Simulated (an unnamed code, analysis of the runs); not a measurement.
# Scatterers in a linear Cu chain, part 4 of 5

Wanted: T(E), conductance and thermopower of the chain with each of a few defects.

unnamed code; DFT PBE, plane waves, PAW; relaxation of a chain's period (the session's first sound run).

So far, conductance of the junction (G₀): step 5 (the open system, 13 atoms, defect one Cu replaced by Zn) 0.997. Also conductance of the lead as this run defines it (G₀): step 3 (bands of the perfect wire) 1.10.

## 7. Relaxation of the scattering region, 14 atoms, defect H placed at the side, bridge site

This step: DFT PBE, plane waves, PAW; relaxation of a junction in a chain, ends held (unnamed code).

System of this step: linear Cu chain, H placed at the side, bridge site. The cell holds 14 atoms: 13 Cu and 1 H. Cell: a = 7.500 Å, b = 7.500 Å, c = 29.933 Å, α = 90.0°, β = 90.0°, γ = 90.0°. Regions: held atoms, 7 atoms (7 Cu); free atoms, 7 atoms (6 Cu and 1 H). Vacuum lies along a and b. The structure's axis is c.

7 atoms at the defect are free to relax, while 7 stay where the perfect chain has them, so that the ends still repeat as a lead.

File input.yaml:

```yaml
crystal:
  lattice:
    - [7.5, 0.0, 0.0]
    - [0.0, 7.5, 0.0]
    - [0.0, 0.0, 29.9329504673]
  atoms:
    - { symbol: Cu, position: [0.5, 0.5, 0.0] }
    - { symbol: Cu, position: [0.5, 0.5, 0.076923077] }
    - { symbol: Cu, position: [0.5, 0.5, 0.153846154] }
    - { symbol: Cu, position: [0.5, 0.5, 0.230769231] }
    - { symbol: Cu, position: [0.5, 0.5, 0.307692308] }
    - { symbol: Cu, position: [0.5, 0.5, 0.384615385] }
    - { symbol: Cu, position: [0.5, 0.5, 0.461538462] }
    - { symbol: Cu, position: [0.5, 0.5, 0.538461538] }
    - { symbol: Cu, position: [0.5, 0.5, 0.615384615] }
    - { symbol: Cu, position: [0.5, 0.5, 0.692307692] }
    - { symbol: Cu, position: [0.5, 0.5, 0.769230769] }
    - { symbol: Cu, position: [0.5, 0.5, 0.846153846] }
    - { symbol: Cu, position: [0.5, 0.5, 0.923076923] }
    - { symbol: H, position: [0.5, 0.632857514, 0.502550122] }
kpoints:
  mp_grid: { grid: [1, 1, 3] }
scf:
  occupations: { method: fermi_dirac, width: 0.05 }
hamiltonian:
  xc: pbe
relax:
  constraints: [{ sites: [0, 1, 2, 3, 10, 11, 12] }]
  f_tol: 0.03
  max_steps: 40
```

The run is started by

```sh
> dft run input.yaml --threads 4 --pin off --max-ram 8192MiB --backend cpu --events-out ev --progress --plain --runs-dir out
```

Numbers of over 12 decimals in the logs are rounded to 6 here.

The log of the run:

```text
[...]
Crystal: 14 atoms, lattice volume = 1683.728 Å³
Basis set: ecut = 420 eV, 32909 PW (Γ), exchange–correlation on 108×108×432 points (8 copies of the dense FFT grid, shifted against one another)
Bands: 149, of which v1, the nominal top of the filled ones, is band 124 counted from 1 (123 counted from 0)
Symmetry: 2 space group operations
[...]
k-points: 2 of 3 (time reversal used)
[...]
SCF iter   1: F=—  HF=-86117.821332 eV  |F-HF|=—  |Δ(HF+E_count)|=         —  Δρ=3.73e-3  dr2=2.31e-1  ethr=1.77e-3  ⟨swp⟩=7.0  Hψ=1249  notcnv=0  defer=8
[...]
SCF iter  12: F=-86117.838797 eV  HF=-86117.838800 eV  |F-HF|=3.45e-6  |Δ(HF+E_count)|=   1.22e-6  Δρ=1.96e-5  dr2=7.43e-6  ethr=9.07e-9  ⟨swp⟩=2.5  Hψ=875  notcnv=0
SCF 1 converged in 12 iterations: F = -86117.838797 eV  dr2 = 7.43e-6
[...]
relax step   1: F+E_penalty+E_count = -86117.83879695 eV  Δ(F+E_penalty+E_count) = +0.000e0 eV  max|allowed force component| = 1.135e0 eV/Å  Δτ_max = 0.0000 Å  (12 SCF iters, dr2 threshold 2.25e-5 eV, accepted)
[...]
SCF iter   6: F=-86117.884550 eV  HF=-86117.884565 eV  |F-HF|=1.49e-5  |Δ(HF+E_count)|=   1.81e-5  Δρ=2.72e-5  dr2=1.73e-5  ethr=3.25e-8  ⟨swp⟩=3.0  Hψ=953  notcnv=0
SCF 2 converged in 6 iterations: F = -86117.884550 eV  dr2 = 1.73e-5
relax step   2: F+E_penalty+E_count = -86117.88455041 eV  Δ(F+E_penalty+E_count) = -4.575e-2 eV  max|allowed force component| = 6.716e-1 eV/Å  Δτ_max = 0.0369 Å  (6 SCF iters, dr2 threshold 8.06e-5 eV, accepted)
SCF iter   1: F=—  HF=-86118.018980 eV  |F-HF|=—  |Δ(HF+E_count)|=         —  Δρ=4.56e-3  dr2=2.68e-1  ethr=5.63e-4  ⟨swp⟩=4.0  Hψ=716  notcnv=0  defer=30
[...]
SCF iter  10: F=-86117.964784 eV  HF=-86117.964807 eV  |F-HF|=2.27e-5  |Δ(HF+E_count)|=   1.49e-6  Δρ=3.75e-5  dr2=2.46e-5  ethr=1.14e-8  ⟨swp⟩=3.0  Hψ=778  notcnv=0
SCF 3 converged in 10 iterations: F = -86117.964784 eV  dr2 = 2.46e-5
[...]
relax step   3: F+E_penalty+E_count = -86117.96478415 eV  Δ(F+E_penalty+E_count) = -8.023e-2 eV  max|allowed force component| = 2.096e-1 eV/Å  Δτ_max = 0.1943 Å  (10 SCF iters, dr2 threshold 2.82e-5 eV, accepted)
[... from here on, the SCF cycles and remarks between the steps are left out ...]
relax step   4: F+E_penalty+E_count = -86118.07044375 eV  Δ(F+E_penalty+E_count) = -1.057e-1 eV  max|allowed force component| = 2.756e-1 eV/Å  Δτ_max = 0.1975 Å  (12 SCF iters, dr2 threshold 4.28e-6 eV, accepted)
relax step   5: F+E_penalty+E_count = -86118.18634387 eV  Δ(F+E_penalty+E_count) = -1.159e-1 eV  max|allowed force component| = 4.139e-1 eV/Å  Δτ_max = 0.2000 Å  (12 SCF iters, dr2 threshold 7.40e-6 eV, accepted)
relax step   6: F+E_penalty+E_count = -86118.29804756 eV  Δ(F+E_penalty+E_count) = -1.117e-1 eV  max|allowed force component| = 3.128e-1 eV/Å  Δτ_max = 0.1917 Å  (8 SCF iters, dr2 threshold 1.00e-4 eV, accepted)
relax step   7: F+E_penalty+E_count = -86118.35648625 eV  Δ(F+E_penalty+E_count) = -5.844e-2 eV  max|allowed force component| = 5.545e-2 eV/Å  Δτ_max = 0.2000 Å  (9 SCF iters, dr2 threshold 5.59e-5 eV, accepted)
relax step   8: F+E_penalty+E_count = -86118.36257195 eV  Δ(F+E_penalty+E_count) = -6.086e-3 eV  max|allowed force component| = 1.168e-2 eV/Å  Δτ_max = 0.1315 Å  (13 SCF iters, accepted)
relax step   9: F+E_penalty+E_count = -86118.36746423 eV  Δ(F+E_penalty+E_count) = -4.892e-3 eV  max|allowed force component| = 4.323e-2 eV/Å  Δτ_max = 0.1963 Å  (15 SCF iters, accepted)
relax step  10: F+E_penalty+E_count = -86118.36881850 eV  Δ(F+E_penalty+E_count) = -1.354e-3 eV  max|allowed force component| = 3.102e-2 eV/Å  Δτ_max = 0.1458 Å  (11 SCF iters, accepted)
SCF iter   1: F=—  HF=-86118.370229 eV  |F-HF|=—  |Δ(HF+E_count)|=         —  Δρ=4.58e-4  dr2=2.03e-3  ethr=7.90e-6  ⟨swp⟩=3.5  Hψ=795  notcnv=0  defer=28
[...]
SCF iter  11: F=-86118.369185 eV  HF=-86118.369185 eV  |F-HF|=2.66e-9  |Δ(HF+E_count)|=   5.20e-8  Δρ=1.25e-6  dr2=4.42e-8  ethr=4.03e-11  ⟨swp⟩=3.0  Hψ=777  notcnv=0
SCF 11 converged in 11 iterations: F = -86118.369185 eV  dr2 = 4.42e-8
relax step  11: F+E_penalty+E_count = -86118.36918520 eV  Δ(F+E_penalty+E_count) = -3.667e-4 eV  max|allowed force component| = 1.199e-2 eV/Å  Δτ_max = 0.0232 Å  (11 SCF iters, accepted)
SCF converged after 11 iterations
Free energy (F): -86118.369185 eV
[...]
Internal energy: -86118.256490 eV  (E = F + TS)
E sigma→0 (E₀):  -86118.312837 eV
Entropy (-TS):   -0.112696 eV (-8.050 meV/atom)
Fermi energy:    -3.073748 eV
[...]
--- Forces (eV/Å), atoms counted from 1 ---
  atom   1  Cu     0.00000000     0.03555035    -0.00006688
  atom   2  Cu     0.00000000    -0.01943574    -0.01197627
  atom   3  Cu     0.00000000    -0.11129828     0.03620325
  atom   4  Cu     0.00000000     0.10902038     0.46822948
  atom   5  Cu     0.00000000     0.00603636    -0.00675056
  atom   6  Cu     0.00000000    -0.00315791    -0.00211622
  atom   7  Cu     0.00000000    -0.00104643    -0.00793074
  atom   8  Cu     0.00000000    -0.00119444     0.01198750
  atom   9  Cu     0.00000000    -0.00397678     0.00073852
  atom  10  Cu     0.00000000     0.00443896     0.00777823
  atom  11  Cu     0.00000000     0.10993808    -0.46662739
  atom  12  Cu     0.00000000    -0.11118453    -0.03622051
  atom  13  Cu     0.00000000    -0.01949645     0.01212081
  atom  14  H      0.00000000     0.00578449    -0.00535617
  max |Σ_I F_I| component: 2.19e-5 eV/Å
--- Relaxed structure (11 steps of the walk, 11 accepted, 0 SCFs on fresh bases) ---
  F+E_penalty+E_count = -86118.36918520 eV   max|allowed force component| = 1.199e-2 eV/Å
  atoms:
    - { symbol: Cu, position: [0.5, 0.5, 0.0] }
    - { symbol: Cu, position: [0.5, 0.5, 0.076923] }
    - { symbol: Cu, position: [0.5, 0.5, 0.153846] }
    - { symbol: Cu, position: [0.5, 0.5, 0.230769] }
    - { symbol: Cu, position: [0.5, 0.390309, 0.305475] }
    - { symbol: Cu, position: [0.5, 0.522979, 0.377059] }
    - { symbol: Cu, position: [0.5, 0.447254, 0.454512] }
    - { symbol: Cu, position: [0.5, 0.447064, 0.545593] }
    - { symbol: Cu, position: [0.5, 0.523411, 0.622992] }
    - { symbol: Cu, position: [0.5, 0.390540, 0.694518] }
    - { symbol: Cu, position: [0.5, 0.5, 0.769231] }
    - { symbol: Cu, position: [0.5, 0.5, 0.846154] }
    - { symbol: Cu, position: [0.5, 0.5, 0.923077] }
    - { symbol: H, position: [0.5, 0.551917, 0.500084] }
```

The job ended after 2.9 min (4 threads of Arm Neoverse V1, shared host; peak memory 2.2 GiB).

Step by step:

```csv
step,energy less that of the first step (eV),largest force component (eV/Å)
1,0.0000,1.1354
2,-0.0458,0.6716
3,-0.1260,0.2096
4,-0.2316,0.2756
5,-0.3475,0.4139
6,-0.4593,0.3128
7,-0.5177,0.0554
8,-0.5238,0.0117
9,-0.5287,0.0432
10,-0.5300,0.0310
11,-0.5304,0.0120
```

The run keeps the 2 symmetry operations that it works with, so distortions that break them were not tested.

The atoms that moved most (Å):

```csv
atom,dx,dy,dz,length
Cu5,0.000,-0.823,-0.066,0.825
Cu10,0.000,-0.821,0.066,0.824
H14,0.000,-0.607,-0.074,0.612
Cu8,0.000,-0.397,0.213,0.451
Cu7,0.000,-0.396,-0.210,0.448
Cu9,0.000,0.176,0.228,0.288
Cu6,0.000,0.172,-0.226,0.284
```

Final coordinates:

```cif
data_structure
_symmetry_space_group_name_H-M 'P 1'
_symmetry_Int_Tables_number 1
_cell_length_a 7.5000
_cell_length_b 7.5000
_cell_length_c 29.9330
_cell_angle_alpha 90.000
_cell_angle_beta 90.000
_cell_angle_gamma 90.000
_cell_volume 1683.73
loop_
_atom_site_label
_atom_site_type_symbol
_atom_site_fract_x
_atom_site_fract_y
_atom_site_fract_z
_atom_site_occupancy
Cu1 Cu 0.50000 0.50000 0.00000 1
Cu2 Cu 0.50000 0.50000 0.07692 1
Cu3 Cu 0.50000 0.50000 0.15385 1
Cu4 Cu 0.50000 0.50000 0.23077 1
Cu5 Cu 0.50000 0.39031 0.30548 1
Cu6 Cu 0.50000 0.52298 0.37706 1
Cu7 Cu 0.50000 0.44725 0.45451 1
Cu8 Cu 0.50000 0.44706 0.54559 1
Cu9 Cu 0.50000 0.52341 0.62299 1
Cu10 Cu 0.50000 0.39054 0.69452 1
Cu11 Cu 0.50000 0.50000 0.76923 1
Cu12 Cu 0.50000 0.50000 0.84615 1
Cu13 Cu 0.50000 0.50000 0.92308 1
H14 H 0.50000 0.55192 0.50008 1
```

Numbers from this step:

| Item | Value |
| --- | --- |
| energy at zero smearing | -86118.3128 eV |

The largest force component on a free atom ends at 0.012 eV/Å, under the limit of 0.03. H ends nearest to Cu at 1.57 Å and Cu at 1.57 Å. 3 atoms of the wire itself, hydrogen apart, moved by over 0.45 Å, up to 0.83 Å.

## 8. Transmission, 14 atoms, defect H placed at the side, bridge site

This step: DFT PBE, plane waves, PAW; transmission of a junction in a chain (unnamed code).

The transmission is computed for this geometry in the same way.

File input.yaml:

```yaml
crystal:
  lattice:
    - [7.5, 0.0, 0.0]
    - [0.0, 7.5, 0.0]
    - [0.0, 0.0, 29.9329504673]
  atoms:
    - { symbol: Cu, position: [0.5, 0.5, 0.0] }
    - { symbol: Cu, position: [0.5, 0.5, 0.076923077] }
    - { symbol: Cu, position: [0.5, 0.5, 0.153846154] }
    - { symbol: Cu, position: [0.5, 0.5, 0.230769231] }
    - { symbol: Cu, position: [0.5, 0.3903086363, 0.3054751573] }
    - { symbol: Cu, position: [0.5, 0.5229789146, 0.3770594475] }
    - { symbol: Cu, position: [0.5, 0.4472544121, 0.4545119674] }
    - { symbol: Cu, position: [0.5, 0.4470640228, 0.5455925332] }
    - { symbol: Cu, position: [0.5, 0.5234110886, 0.622991813] }
    - { symbol: Cu, position: [0.5, 0.3905402772, 0.6945182785] }
    - { symbol: Cu, position: [0.5, 0.5, 0.769230769] }
    - { symbol: Cu, position: [0.5, 0.5, 0.846153846] }
    - { symbol: Cu, position: [0.5, 0.5, 0.923076923] }
    - { symbol: H, position: [0.5, 0.5519167024, 0.5000837014] }
kpoints:
  mp_grid: { grid: [1, 1, 5] }
scf:
  occupations: { method: fermi_dirac, width: 0.05 }
hamiltonian:
  xc: pbe
output:
  transmission:
    e_range: [-2, 2]
    de: 0.035
    kmesh: [1, 1]
    reduced_basis: true
    leads: [[12, 0]]
  dos: { projected: true, e_range: [-4, 3] }
  write_potential: true
  write_density: true
  volumetric_format: npy
```

The log of the run:

```text
[...]
Crystal: 14 atoms, lattice volume = 1683.728 Å³
Basis set: ecut = 420 eV, 32909 PW (Γ)
Bands: 149, of which v1, the nominal top of the filled ones, is band 124 counted from 1 (123 counted from 0)
Symmetry: 2 space group operations
[...]
k-points: 3 of 5 (time reversal used)
[...]
SCF iter   1: F=—  HF=-86118.350568 eV  |F-HF|=—  |Δ(HF+E_count)|=         —  Δρ=3.15e-3  dr2=2.20e-1  ethr=1.77e-3  ⟨swp⟩=7.0  Hψ=1888  notcnv=0  defer=22
[...]
SCF iter  17: F=-86118.372189 eV  HF=-86118.372189 eV  |F-HF|=1.96e-8  |Δ(HF+E_count)|=   6.51e-8  Δρ=1.26e-6  dr2=3.64e-8  ethr=4.03e-11  ⟨swp⟩=3.0  Hψ=1030  notcnv=0
SCF 1 converged in 17 iterations: F = -86118.372189 eV  dr2 = 3.64e-8
[...]
transmission: 37 of 222 steps passed
transmission: 74 of 222 steps passed
[...]
transmission: 222 of 222 steps passed
[...]
SCF converged after 17 iterations
Free energy (F): -86118.372189 eV
[...]
Internal energy: -86118.261514 eV  (E = F + TS)
E sigma→0 (E₀):  -86118.316851 eV
Entropy (-TS):   -0.110676 eV (-7.905 meV/atom)
Fermi energy:    -3.083438 eV
[...]
--- Band table (eV) ---
  k-point 0: bands = [... 120 lower, -3.3509, -3.2543, -3.2169, -3.2058, -2.7769, -2.5974, -1.4990, -0.9642, ... 21 higher]
  k-point 1: bands = [... 120 lower, -3.3500, -3.2544, -3.2160, -3.2060, -2.9128, -2.4448, -1.6175, -0.8604, ... 21 higher]
  k-point 2: bands = [... 120 lower, -3.2975, -3.2555, -3.2074, -3.2062, -3.0752, -2.2484, -1.8109, -0.7997, ... 21 higher]
--- Transmission ---
  basis      : 497 plane waves across, 37 finite elements along
  points     : 1, standing for a mesh of 1 x 1
[...]
filled         : 62.7 meV over the level at which it is neutral
    channels       : 1.000000e0 a spin
[...]
junction   : crystal 0 to crystal 0, 0.45 to 28.08 Å
    transmission   : 8.007399e-1 a spin
[...]
conductance    : 1.0942e14 S/m² at 300 K (1.1002e14 on every other energy)
[...]
resistance     : 2.2123e-3 Ω µm² beyond half of each lead's own
```

The job ended after 81 s (4 threads; peak memory 3.2 GiB).

This step gave:

| Item | Value |
| --- | --- |
| energy at zero smearing | -86118.3169 eV |
| transmission at the energy nearest the Fermi level, one spin | 0.8007 |
| step of the lead's Hamiltonian | 27.5 meV |
| conductance of the junction | 0.7944 G₀ |

Transmission, one spin against energy, zero at the Fermi level:

energy (eV), transmission, one spin and a bar:
```
   -2.000       0.46 #######
   -1.895       0.62 ##########
   -1.790       0.12 
   -1.685       0.16 #
   -1.615       0.58 #########
   -1.510       1.19 ######################
   -1.405       0.94 #################
   -1.300       0.85 ###############
   -1.230       1.51 #############################
   -1.195       1.46 ############################
   -1.125       1.28 ########################
   -1.090       1.05 ###################
   -0.985       0.62 ##########
   -0.915       0.58 #########
   -0.845       1.58 ##############################
   -0.810       1.29 ########################
   -0.705       0.84 ###############
   -0.635       1.56 ##############################
   -0.600       0.97 ##################
   -0.495       0.67 ###########
   -0.390       0.69 ############
   -0.285       0.67 ###########
   -0.215       0.68 ############
   -0.110       0.62 ##########
   -0.005       0.80 ##############
    0.100       0.81 ##############
    0.205       0.81 ##############
    0.310       0.80 ##############
    0.415       0.77 #############
    0.485       0.75 #############
    0.590       0.72 ############
    0.695       0.68 ###########
    0.800       0.63 ##########
    0.905       0.58 ##########
    1.010       0.54 #########
    1.115       0.49 ########
    1.185       0.47 #######
    1.290       0.43 ######
    1.395       0.40 ######
    1.500       0.37 #####
    1.605       0.35 #####
    1.710       0.33 ####
    1.815       0.32 ####
    1.885       0.31 ####
```

Open channels of the lead, one spin against energy, zero at the Fermi level:

energy (eV), open channels of the lead, one spin and a bar from the least value:
```
   -2.000       1.00 
   -1.790       1.00 
   -1.615       3.00 ############
   -1.405       3.00 ############
   -1.195       3.00 ############
   -0.985       4.00 ##################
   -0.810       6.00 ##############################
   -0.600       6.00 ##############################
   -0.390       4.00 ##################
   -0.215       4.00 ##################
   -0.005       1.00 
    0.205       1.00 
    0.415       1.00 
    0.590       1.00 
    0.800       1.00 
    1.010       1.00 
    1.185       1.00 
    1.395       1.00 
    1.605       1.00 
    1.815       1.00
```

Projected DOS an atom over height of the atomic layer and energy from the Fermi level. Layers: Cu Cu Cu Cu Cu Cu Cu H Cu Cu Cu Cu Cu Cu (hydrogen named only where alone); broadened by a Gaussian of 0.15 eV, since few k-points sample the long cell.

Ten even steps from '0' (0.0 states/eV) to '9' (12.4 states/eV), each cell a mean:
```
00000000000000
00000000000000
00000000000000
00000000000000
00000000000000
00000000000000
23321000001233
45564300034655
88887810187888
66666920296666
32235470745322
22223290923222
22211250521122
11001120211001
00000000000000
00000000000000
00000100010000
00000000000000
00000000000000
00000000000000
00000000000000
00000000000000
```
Columns: height of the atomic layer (Å) from 0 to 27.6 (not evenly spaced); rows upwards: energy from the Fermi level (eV) from -3.98 to 1.47.

The conductance is 0.794 G₀, with 1 channel a spin open in the lead. The lead's Hamiltonian steps by 27.5 meV, which the program calls too much for a lead. The largest term of the program's error estimate is 6 %.

## 9. Conductance and thermopower from T(E), 14 atoms

This step: Landauer integrals over the computed T(E), interpolated linearly between its energies (analysis of the runs above).

This step gave:

```
conductance at 300 K, interpolated from T(E) : 0.7936 G₀
thermopower at 300 K                         : -4.340 μV/K
Lorenz number over L0                        : 0.9688
```

T(E) held rigid; rough near sharp steps of T(E). Conductance at 300 K against shift of the leads' level:

```csv
shift of the leads' level (eV),conductance at 300 K (G₀)
-1.65,0.378
-1.55,0.835
-1.40,0.881
-1.30,0.889
-1.20,1.18
-1.10,0.979
-0.95,0.653
-0.85,1.10
-0.75,1.02
-0.65,1.18
-0.50,0.856
-0.40,0.732
-0.30,0.677
-0.15,0.688
-0.05,0.759
0.05,0.808
0.15,0.813
0.30,0.796
0.40,0.775
0.50,0.746
0.65,0.693
0.75,0.652
0.85,0.608
0.95,0.564
1.10,0.500
1.20,0.461
1.30,0.425
1.40,0.395
1.55,0.358
1.65,0.339
```

T(E) held rigid; rough near sharp steps of T(E). Thermopower at 300 K against shift of the leads' level:

```csv
shift of the leads' level (eV),thermopower at 300 K (μV/K)
-1.65,-86.7
-1.55,-33.6
-1.40,11.8
-1.30,-28.7
-1.20,10.4
-1.10,17.0
-0.95,-10.9
-0.85,-26.9
-0.75,8.49
-0.65,-4.31
-0.50,11.1
-0.40,12.6
-0.30,0.924
-0.15,-0.508
-0.05,-8.74
0.05,-1.74
0.15,0.269
0.30,1.64
0.40,2.37
0.50,3.09
0.65,4.13
0.75,4.76
0.85,5.30
0.95,5.71
1.10,5.99
1.20,5.94
1.30,5.70
1.40,5.26
1.55,4.30
1.65,3.49
```

The two levels move by half the bias each and T(E) is held rigid. Table of current from the zero-bias T(E) by bias:

```csv
bias (V),current from the zero-bias T(E) (μA)
0.000,0
0.100,6.12
0.200,12.1
0.300,17.9
0.400,23.7
0.500,29.5
0.600,35.2
0.700,41.0
0.800,46.7
0.900,52.7
1.000,58.8
1.100,65.1
1.200,71.8
1.300,79.1
1.400,86.0
1.500,92.5
1.600,99.2
1.700,106
1.800,112
1.900,117
2.000,122
```

The thermopower is -4.34 μV/K. The Lorenz ratio is 0.97, where the Wiedemann-Franz law gives 1. Moving the level by up to 0.1 eV either way gives -8.7 to -0.47 μV/K.

(Part 4 of 5 ends here.)

[Logs are printed without paths, hosts, clocks, repeated set-up lines and the standing remarks that a program may print on its own settings, such as how far it seeks lower states.]

[Hosts, paths, dates, database ids (printed as entryN), source tags and the programs' standing remarks are cut or masked in the printed files.]
